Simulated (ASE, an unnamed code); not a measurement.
# Structural relaxation of Na2S(331) slab (63 atoms), part 2 of 2

How does Na2S(331) slab (63 atoms) relax, and what do bonds, charges and levels look like afterwards?

unnamed code; Kohn-Sham DFT, PBE, PAW (set soft_2), plane waves.

The cell: 21 S and 42 Na. Only the Γ point is sampled, in a cell whose shortest periodic width is 10 Å.

So far. Step 3 (Relaxation): The relaxation changed the energy by -8.29 meV/atom, and atoms moved by 0.098 Å r.m.s., 0.32 Å at most.

**5. Single point at the relaxed geometry**

One more single point at the end of the walk gives the fuller output and checks the residual forces.

Input file input.yaml:

```yaml
crystal:
  lattice:
    - [13.87344, 0.0, 0.0]
    - [2.31224, 10.07882, 0.0]
    - [0.0, 0.0, 23.75246]
  atoms:
    - { symbol: S, position: [0.33636, 0.98552, 0.31084] }
    - { symbol: Na, position: [0.14131, 0.14938, 0.29425] }
    - { symbol: Na, position: [0.1951, 0.83033, 0.32669] }
    - { symbol: S, position: [0.43768, 0.35989, 0.37518] }
    [... 53 atom lines left out ...]
    - { symbol: S, position: [0.52816, 0.82634, 0.62514] }
    - { symbol: Na, position: [0.66785, 0.98843, 0.60922] }
    - { symbol: Na, position: [0.71863, 0.68468, 0.63825] }
    - { symbol: S, position: [0.30187, 0.18549, 0.68885] }
    - { symbol: Na, position: [0.77825, 0.32792, 0.67502] }
    - { symbol: Na, position: [0.49424, 0.03117, 0.70442] }
kpoints:
  mp_grid: { grid: [1, 1, 1] }
hamiltonian:
  xc: pbe
scf:
  occupations: { method: fermi_dirac, width: 0.05 }
output:
  forces: true
  populations: intrinsic
  dos:
    method: { smearing: { sigma: 0.1 } }
    de: 0.1
    projected: { site_lists: { Na: [Na], S: [S] } }
  eigenvalues: true
  write_density: true
  write_potential: true
  volumetric_format: npy
```

The run is started by

```
$ dft run input.yaml --threads 4 --pin off --max-ram 8192MiB --backend cpu --events-out ev --progress --plain --runs-dir out
```

Numbers of over 12 decimals in the logs are rounded to 6 here.

The log of the run:

```text
[...]
Crystal: 63 atoms, lattice volume = 3321.257 Å³
Basis set: ecut = 420 eV, 64937 PW (Γ), exchange–correlation on 192×144×320 points (8 copies of the dense FFT grid, shifted against one another)
Bands: 315, of which v1, the nominal top of the filled ones, is band 252 counted from 1 (251 counted from 0)
Symmetry: 1 space group operations
[...]
k-points: 1
[...]
SCF iter   1: F=—  HF=-81434.392571 eV  |F-HF|=—  |Δ(HF+E_count)|=         —  Δρ=5.39e-4  dr2=3.32e-2  ethr=1.77e-3  ⟨swp⟩=7.0  Hψ=1182  notcnv=0  defer=38
[...]
SCF iter   7: F=-81434.403829 eV  HF=-81434.403829 eV  |F-HF|=3.71e-8  |Δ(HF+E_count)|=   2.14e-7  Δρ=8.38e-7  dr2=3.85e-8  ethr=1.98e-11  ⟨swp⟩=27.0  Hψ=2616  notcnv=0
SCF 1 converged in 7 iterations: F = -81434.403829 eV  dr2 = 3.85e-8
[...]
WARN: The output density's exchange-correlation potential varies sharply where the density is thin. Do not read a vacuum level from v_tot or v_xc, or from such a field of the output density. On a cell that repeats whose density bears no net charge and no dipole along the vacuum's axis use v_es (v_loc + v_h of the components); [...]
SCF converged after 7 iterations
Free energy (F): -81434.403829 eV
[...]
Internal energy: -81434.403829 eV  (E = F + TS)
E sigma→0 (E₀):  -81434.403829 eV
Entropy (-TS):   -0.000000 eV (-0.000 meV/atom)
Fermi energy:    -0.202244 eV
[...]
--- Forces (eV/Å), atoms counted from 1 ---
  atom   1  S      0.00428115     0.01626772     0.10483392
  atom   2  Na     0.00786478    -0.26555252     0.04490959
  atom   3  Na     0.00892206     0.53536675    -0.12043583
  atom   4  S      0.11522876     0.05076118    -0.16417483
  atom   5  Na     0.01008032    -0.45735917     0.13248278
  atom   6  Na     0.06998037    -0.18403788    -0.02999523
  atom   7  S     -0.00038512    -0.00103721     0.00447753
  atom   8  Na     0.02274782     0.03691851    -0.12243077
  atom   9  Na    -0.00014336    -0.00134725     0.00050328
  atom  10  S     -0.00101342    -0.00041623     0.00140353
  atom  11  Na    -0.00012614     0.00020291    -0.00114043
  atom  12  Na    -0.00037841    -0.00069822    -0.00120771
  atom  13  S     -0.00028800     0.00150160    -0.00274591
  atom  14  Na    -0.00093902    -0.00068486    -0.00184517
[...]
atom  62  Na    -0.00162520    -0.00940965     0.00027964
  atom  63  Na    -0.00143163    -0.00130565    -0.00062044
  max |Σ_I F_I| component: 7.96e-5 eV/Å
--- Band table (eV) ---
[...]
--- intrinsic populations: 63 sites ---
  site symbol       q [e]
     0      S      7.2943
     1     Na      8.3169
     2     Na      8.3441
[...]
62     Na      8.3150
  spilling = 0.000000 (of n_electrons = 504.000000)
```

The job ended after 26 s (4 threads of Arm Neoverse V2, shared host; peak memory 3.1 GiB; 1.7 min of CPU time).

The program notes that the exchange-correlation potential is rough where the density is thin.

Numbers from this run:

| Property | Result |
| --- | --- |
| free energy | -81434.4038 eV |
| free energy per atom | -1292.6096 eV/atom |
| SCF cycles | 7 |
| r.m.s. force component | 0.1058 eV/Å |
| longest force | 0.583 eV/Å |
| Fermi energy | -0.2022 eV |
| gap (highest filled to lowest empty level) | 1.933 eV |
| potential in mid-vacuum, over the Fermi level | 3.167 eV |
| potential 4.5 Å over the upper face | 3.16 eV |
| potential 4.5 Å under the lower face | 3.175 eV |

Neighbours are counted within 3.27 Å (Na-S), the cutoffs taken from the relaxation.

Length of the force by element and coordination:

| element | coordination | atoms | mean length of the force (eV/Å) | spread | least | most |
| --- | --- | --- | --- | --- | --- | --- |
| Na | all | 42 | 0.112 | 0.176 | 4.0e-4 | 0.583 |
| Na | 3 | 18 | 0.206 | 0.223 | 0.001 | 0.583 |
| Na | 4 | 24 | 0.042 | 0.072 | 4.0e-4 | 0.203 |
| S | all | 21 | 0.063 | 0.099 | 5.0e-4 | 0.294 |
| S | 6 | 6 | 0.0894 | 0.0907 | 0.0047 | 0.210 |
| S | 7 | 6 | 0.127 | 0.126 | 0.0033 | 0.294 |
| S | 8 | 9 | 0.0027 | 0.0012 | 5.0e-4 | 0.0046 |

Intrinsic-atomic-orbital charges by element and coordination:

| element | coordination | atoms | mean charge (e) | spread | least | most |
| --- | --- | --- | --- | --- | --- | --- |
| Na | all | 42 | 0.638 | 0.0269 | 0.608 | 0.685 |
| Na | 3 | 18 | 0.668 | 0.0118 | 0.655 | 0.685 |
| Na | 4 | 24 | 0.616 | 0.006 | 0.608 | 0.624 |
| S | all | 21 | -1.28 | 0.0171 | -1.31 | -1.26 |
| S | 6 | 6 | -1.30 | 0.0065 | -1.31 | -1.29 |
| S | 7 | 6 | -1.28 | 0.003 | -1.28 | -1.27 |
| S | 8 | 9 | -1.26 | 0.0019 | -1.26 | -1.26 |

States in the cell by windows of 1 eV, zero at the Fermi level; the larger projections on atomic orbitals stand beside the total:

| from (eV) | to (eV) | total | S p | Na s | S s |
| --- | --- | --- | --- | --- | --- |
| -18 | -12 | 0.0 | 0.0 | 0.0 | 0.0 |
| -12 | -11 | 30.1 | 0.0 | 3.2 | 26.7 |
| -11 | -10 | 11.9 | 0.0 | 1.0 | 10.9 |
| -10 | -4 | 0.0 | 0.0 | 0.0 | 0.0 |
| -4 | -3 | 0.3 | 0.2 | 0.1 | 0.0 |
| -3 | -2 | 50.1 | 40.4 | 8.6 | 0.5 |
| -2 | -1 | 73.2 | 69.4 | 2.1 | 0.1 |
| -1 | 0 | 2.4 | 2.4 | 0.0 | 0.0 |
| 0 | 1 | 1.7 | 0.0 | 1.3 | 0.3 |
| 1 | 2 | 3.4 | 0.4 | 2.3 | 0.3 |
| 2 | 3 | 20.3 | 2.3 | 11.0 | 1.0 |
| 3 | 4 | 35.5 | 2.1 | 13.1 | 1.0 |

Between -26 and -18 eV lie 252 more states.

The stored curve holds about 420 of the 504 electrons; the rest, give or take the few that broadening carries across the Fermi level, lie in deeper levels below its range.

The levels nearest the highest filled one (over half full), pooled over k-points and spins:

| level less the highest filled one (eV) | occupation |
| --- | --- |
| -0.213 | 2 |
| -0.211 | 2 |
| -0.138 | 2 |
| -0.0187 | 2 |
| -0.0107 | 2 |
| 0 | 2 |
| 1.93 | 0 |
| 2.45 | 0 |
| 3.04 | 0 |
| 3.06 | 0 |
| 3.29 | 0 |
| 3.29 | 0 |

Planar average of the electrostatic potential energy along the normal, with the Fermi level as zero, after a running mean with a triangular window 4 Å wide at its base:

| height (Å) | potential energy (eV) |
| --- | --- |
| 0.0 | 3.17 |
| 0.7 | 3.17 |
| 1.3 | 3.17 |
| 2.1 | 3.17 |
| 2.7 | 3.18 |
| 3.4 | 3.17 |
| 4.0 | 3.16 |
| 4.8 | 3.05 |
| 5.3 | 2.65 |
| 6.1 | 1.62 |
| 6.7 | 0.48 |
| 7.4 | -0.81 |
| 8.2 | -1.46 |
| 8.8 | -1.64 |
| 9.5 | -1.62 |
| 10.1 | -1.65 |
| 10.8 | -1.66 |
| 11.4 | -1.65 |
| 12.2 | -1.64 |
| 12.8 | -1.64 |
| 13.5 | -1.74 |
| 14.1 | -1.75 |
| 14.8 | -1.74 |
| 15.4 | -1.53 |
| 16.2 | -0.93 |
| 16.9 | 0.24 |
| 17.5 | 1.38 |
| 18.3 | 2.49 |
| 18.9 | 2.97 |
| 19.6 | 3.13 |
| 20.2 | 3.15 |
| 20.9 | 3.16 |
| 21.5 | 3.16 |
| 22.3 | 3.16 |
| 22.9 | 3.17 |
| 23.6 | 3.17 |

Valence density in the ca plane at fractional y = 0.185, with atoms of Na and S within 0.2 Å of it. It is the smooth field of the valence electrons, not physical close to the nuclei.

Values in units of 1e0 e/Å³, 13 rows by 16 columns, each cell a mean:
```
0.0 0.0 0.0 0.0 0.1 6.3 1.4 0.2 0.5 0.2 0.0 0.2 0.8 0.8 0.1 0.0
0.0 0.0 0.0 0.2 0.0 0.1 0.0 0.1 0.1 0.0 0.0 0.1 0.3 0.2 0.0 0.0
0.0 0.0 0.1 3.4 0.2 0.1 0.0 0.4 0.5 0.0 0.0 0.0 0.0 0.0 0.0 0.0
0.0 0.0 0.0 0.1 0.0 0.1 0.0 0.1 0.2 0.1 0.0 0.1 0.3 0.2 0.0 0.0
0.0 0.0 0.0 0.0 0.1 5.8 1.9 0.2 0.5 0.2 0.0 0.2 0.8 0.8 0.1 0.0
0.0 0.0 0.0 0.0 0.0 0.6 0.2 0.1 0.2 0.1 0.0 0.1 0.5 0.4 0.1 0.0
0.0 0.0 0.1 3.3 0.1 0.0 0.0 0.3 0.3 0.0 0.0 0.0 0.1 0.0 0.0 0.0
0.0 0.0 0.0 0.9 0.1 0.0 0.0 0.1 0.2 0.0 0.0 0.0 0.1 0.1 0.0 0.0
0.0 0.0 0.0 0.0 0.1 3.8 0.8 0.2 0.4 0.1 0.0 0.2 0.8 0.7 0.1 0.0
0.0 0.0 0.0 0.0 0.1 3.8 0.8 0.2 0.4 0.1 0.0 0.2 0.7 0.7 0.1 0.0
0.0 0.0 0.1 1.3 0.1 0.1 0.0 0.2 0.2 0.0 0.0 0.0 0.1 0.1 0.0 0.0
0.0 0.0 0.1 3.1 0.1 0.1 0.0 0.3 0.4 0.0 0.0 0.0 0.1 0.0 0.0 0.0
0.0 0.0 0.0 0.0 0.0 0.7 0.2 0.1 0.2 0.1 0.0 0.1 0.6 0.5 0.1 0.0
```
Columns run along c (16.0 Å, from fractional 0.16 to 0.83 of the cell), rows up along a (13.9 Å). Atoms in or near the plane, at fractional coordinates: Na at (0.39, 0.96), S at (0.69, 0.97), Na at (0.39, 0.63), S at (0.69, 0.64), Na at (0.39, 0.30), S at (0.69, 0.30).

Electrostatic potential energy in the ca plane at fractional y = 0.185, with atoms of Na and S within 0.2 Å of it. With pseudopotentials it is smooth inside the atoms' cores, unlike the true potential.

Values in eV, 13 rows by 16 columns, each cell a mean:
```
  3   3   3   3   3   3  -8 -27  -1  -1  -1   1   1  -7 -30  -6
  3   3   3   2  -1  -2   1   0   1   0   2   2   3   3  -1   3
  3   3   2   1 -12 -19   2   3   1 -11  -2   2   3   2   1   2
  3   3   3   2   0   0   1   0   1   0   2   2   3   3  -2   3
  3   3   3   3   3   3  -6 -28  -1  -1  -1   1   1  -7 -30  -6
  3   3   3   2   1   1   0  -7   1   1   2   2   2   1 -11   1
  3   3   2   1 -12 -16   2   3   1  -8  -1   3   3   2   1   2
  3   3   3   1  -5  -7   2   2   1  -3   0   3   3   3   2   3
  3   3   3   3   3   3  -5 -18   0   0   0   1   2  -4 -23  -3
  3   3   3   3   3   2  -5 -18   0   0   0   1   2  -3 -22  -3
  3   3   3   1  -6  -8   2   2   1  -4   0   3   3   3   2   3
  3   3   2   1 -11 -15   2   3   1  -8  -1   3   3   2   2   2
  3   3   3   2   2   1  -1  -8   1   1   2   2   2   0 -13   1
```
Columns run along c (16.0 Å, from fractional 0.09 to 0.76 of the cell; values clipped at the 3rd and 97th percentile), rows up along a (13.9 Å). Atoms in or near the plane, at fractional coordinates: Na at (0.39, 0.96), S at (0.69, 0.97), Na at (0.39, 0.63), S at (0.69, 0.64), Na at (0.39, 0.30), S at (0.69, 0.30).

Mean intrinsic-atomic-orbital charges: Na +0.64, S -1.28 e. The largest share in the top eV of filled states is S p (97 % of the projected weight), and in the lowest eV of empty states Na s (76 % of the projected weight). The potential stands 4.15 eV above the highest filled level over the upper face and 4.17 eV under the lower one, a reading of the ionisation potential at this level on the run's k-points.

A closer look about Na42, whose charge lies farthest from its element's mean: 9 atoms, nearest first, numbered in the order of the input, with positions taken from that point.

| atom | x | y | z | distance (Å) | bonds | intrinsic-atomic-orbital charge (e) | Fx | Fy | Fz (eV/Å) |
| --- | --- | --- | --- | --- | --- | --- | --- | --- | --- |
| Na42 | 0.00 | 0.00 | 0.00 | 0.00 | 3 | 0.69 | -0.001 | -0.002 | -0.001 |
| S37 | 0.00 | -2.06 | -1.89 | 2.80 | 7 | -1.28 | -0.002 | -0.002 | 0.003 |
| S40 | -2.31 | 1.56 | -0.37 | 2.81 | 6 | -1.31 | 0.002 | 0.000 | 0.004 |
| S19 | 2.31 | 1.56 | -0.37 | 2.81 | 6 | -1.31 | 0.000 | 0.001 | 0.006 |
| Na62 | 0.00 | 2.99 | -0.70 | 3.07 | 3 | 0.67 | -0.002 | -0.009 | 0.000 |
| Na38 | 2.31 | -0.43 | -2.27 | 3.26 | 4 | 0.61 | 0.001 | 0.000 | -0.001 |
| Na59 | -2.32 | -0.43 | -2.26 | 3.26 | 4 | 0.61 | -0.001 | 0.000 | -0.001 |
| Na39 | 2.31 | -3.49 | -1.57 | 4.47 | 3 | 0.66 | 0.001 | -0.005 | -0.004 |
| Na60 | -2.31 | -3.49 | -1.57 | 4.47 | 3 | 0.66 | -0.001 | -0.005 | -0.004 |

The column of bonds counts only the pairs Na-S within 3.27 Å; other neighbours, such as metal atoms beside each other in a compound, aren't counted, and periodic images can show an atom twice.

**6. A run with a doubtful setting**

A doubtful change is made on purpose, to see how the program answers.

Input file input.yaml:

```yaml
crystal:
  lattice:
    - [13.87344, 0.0, 0.0]
    - [2.31224, 10.07882, 0.0]
    - [0.0, 0.0, 23.75246]
  atoms:
    [... the 63 atom lines of step 2 ...]
kpoints:
  mp_grid: { grid: [0, 1, 1] }
hamiltonian:
  xc: pbe
scf:
  occupations: { method: fermi_dirac, width: 0.05 }
  max_iter: 75
output:
  forces: true
```

The log of the run:

```text
Error: invalid value for `kpoints.mp_grid.grid`: each dimension must be in 1..=255
```

Run time: 0.04 s. Hardware: 4 threads; peak memory 0.095 GiB.

The program refused the input before any cycle.

The program's message: “Error: invalid value for `kpoints.mp_grid.grid`: each dimension must be in 1..=255”

The fault in the input: a zero in the k-mesh (kpoints.mp_grid.grid = [0, 1, 1]). The fix is to set kpoints.mp_grid.grid back to [1, 1, 1].

**7. Results**

* energy change in the relaxation: -8.287 meV/atom
* r.m.s. displacement: 0.098 Å
* largest displacement: 0.32 Å
* free energy per atom: -1292.6096 eV/atom
* r.m.s. force component: 0.1058 eV/Å
* gap (highest filled to lowest empty level): 1.933 eV
* potential in mid-vacuum, over the Fermi level: 3.167 eV
* wall time of the 3 DFT runs: 1.8 min

Relaxation lowers the energy by 8.29 meV/atom and moves atoms by 0.098 Å r.m.s.; the r.m.s. force component goes from 0.18 to 0.11 eV/Å, held atoms included, and the gap from 1.82 to 1.93 eV. By the final cutoffs no bond was broken or made. First to last step the energy falls by 0.522 eV; the largest move, 0.32 Å, is that of Na41. The Na-S bonds go from 2.832 Å (spread 0.029) to 2.826 Å (spread 0.043). With the cutoffs above, 57 % of Na atoms have 4 and 43 % of S atoms have 8 bonded neighbours. Between filled and empty levels lie 1.93 eV at Γ alone; the mesh holds the band edges only if they fold onto it, so the gap at this level can be narrower or closed, and states at the surface or the caps may set it. The potential stands 4.15 eV above the highest filled level over the upper face and 4.17 eV under the lower one, a reading of the ionisation potential at this level on the run's k-points.

What to keep in mind: 21 atoms were held in place, and force statistics include the forces on them.

[Logs are printed without paths, hosts, clocks, repeated set-up lines and the standing remarks that a program may print on its own settings, such as how far it seeks lower states.]

[Hosts, paths, dates, database ids (printed as entryN), source tags and the programs' standing remarks are cut or masked in the printed files.]
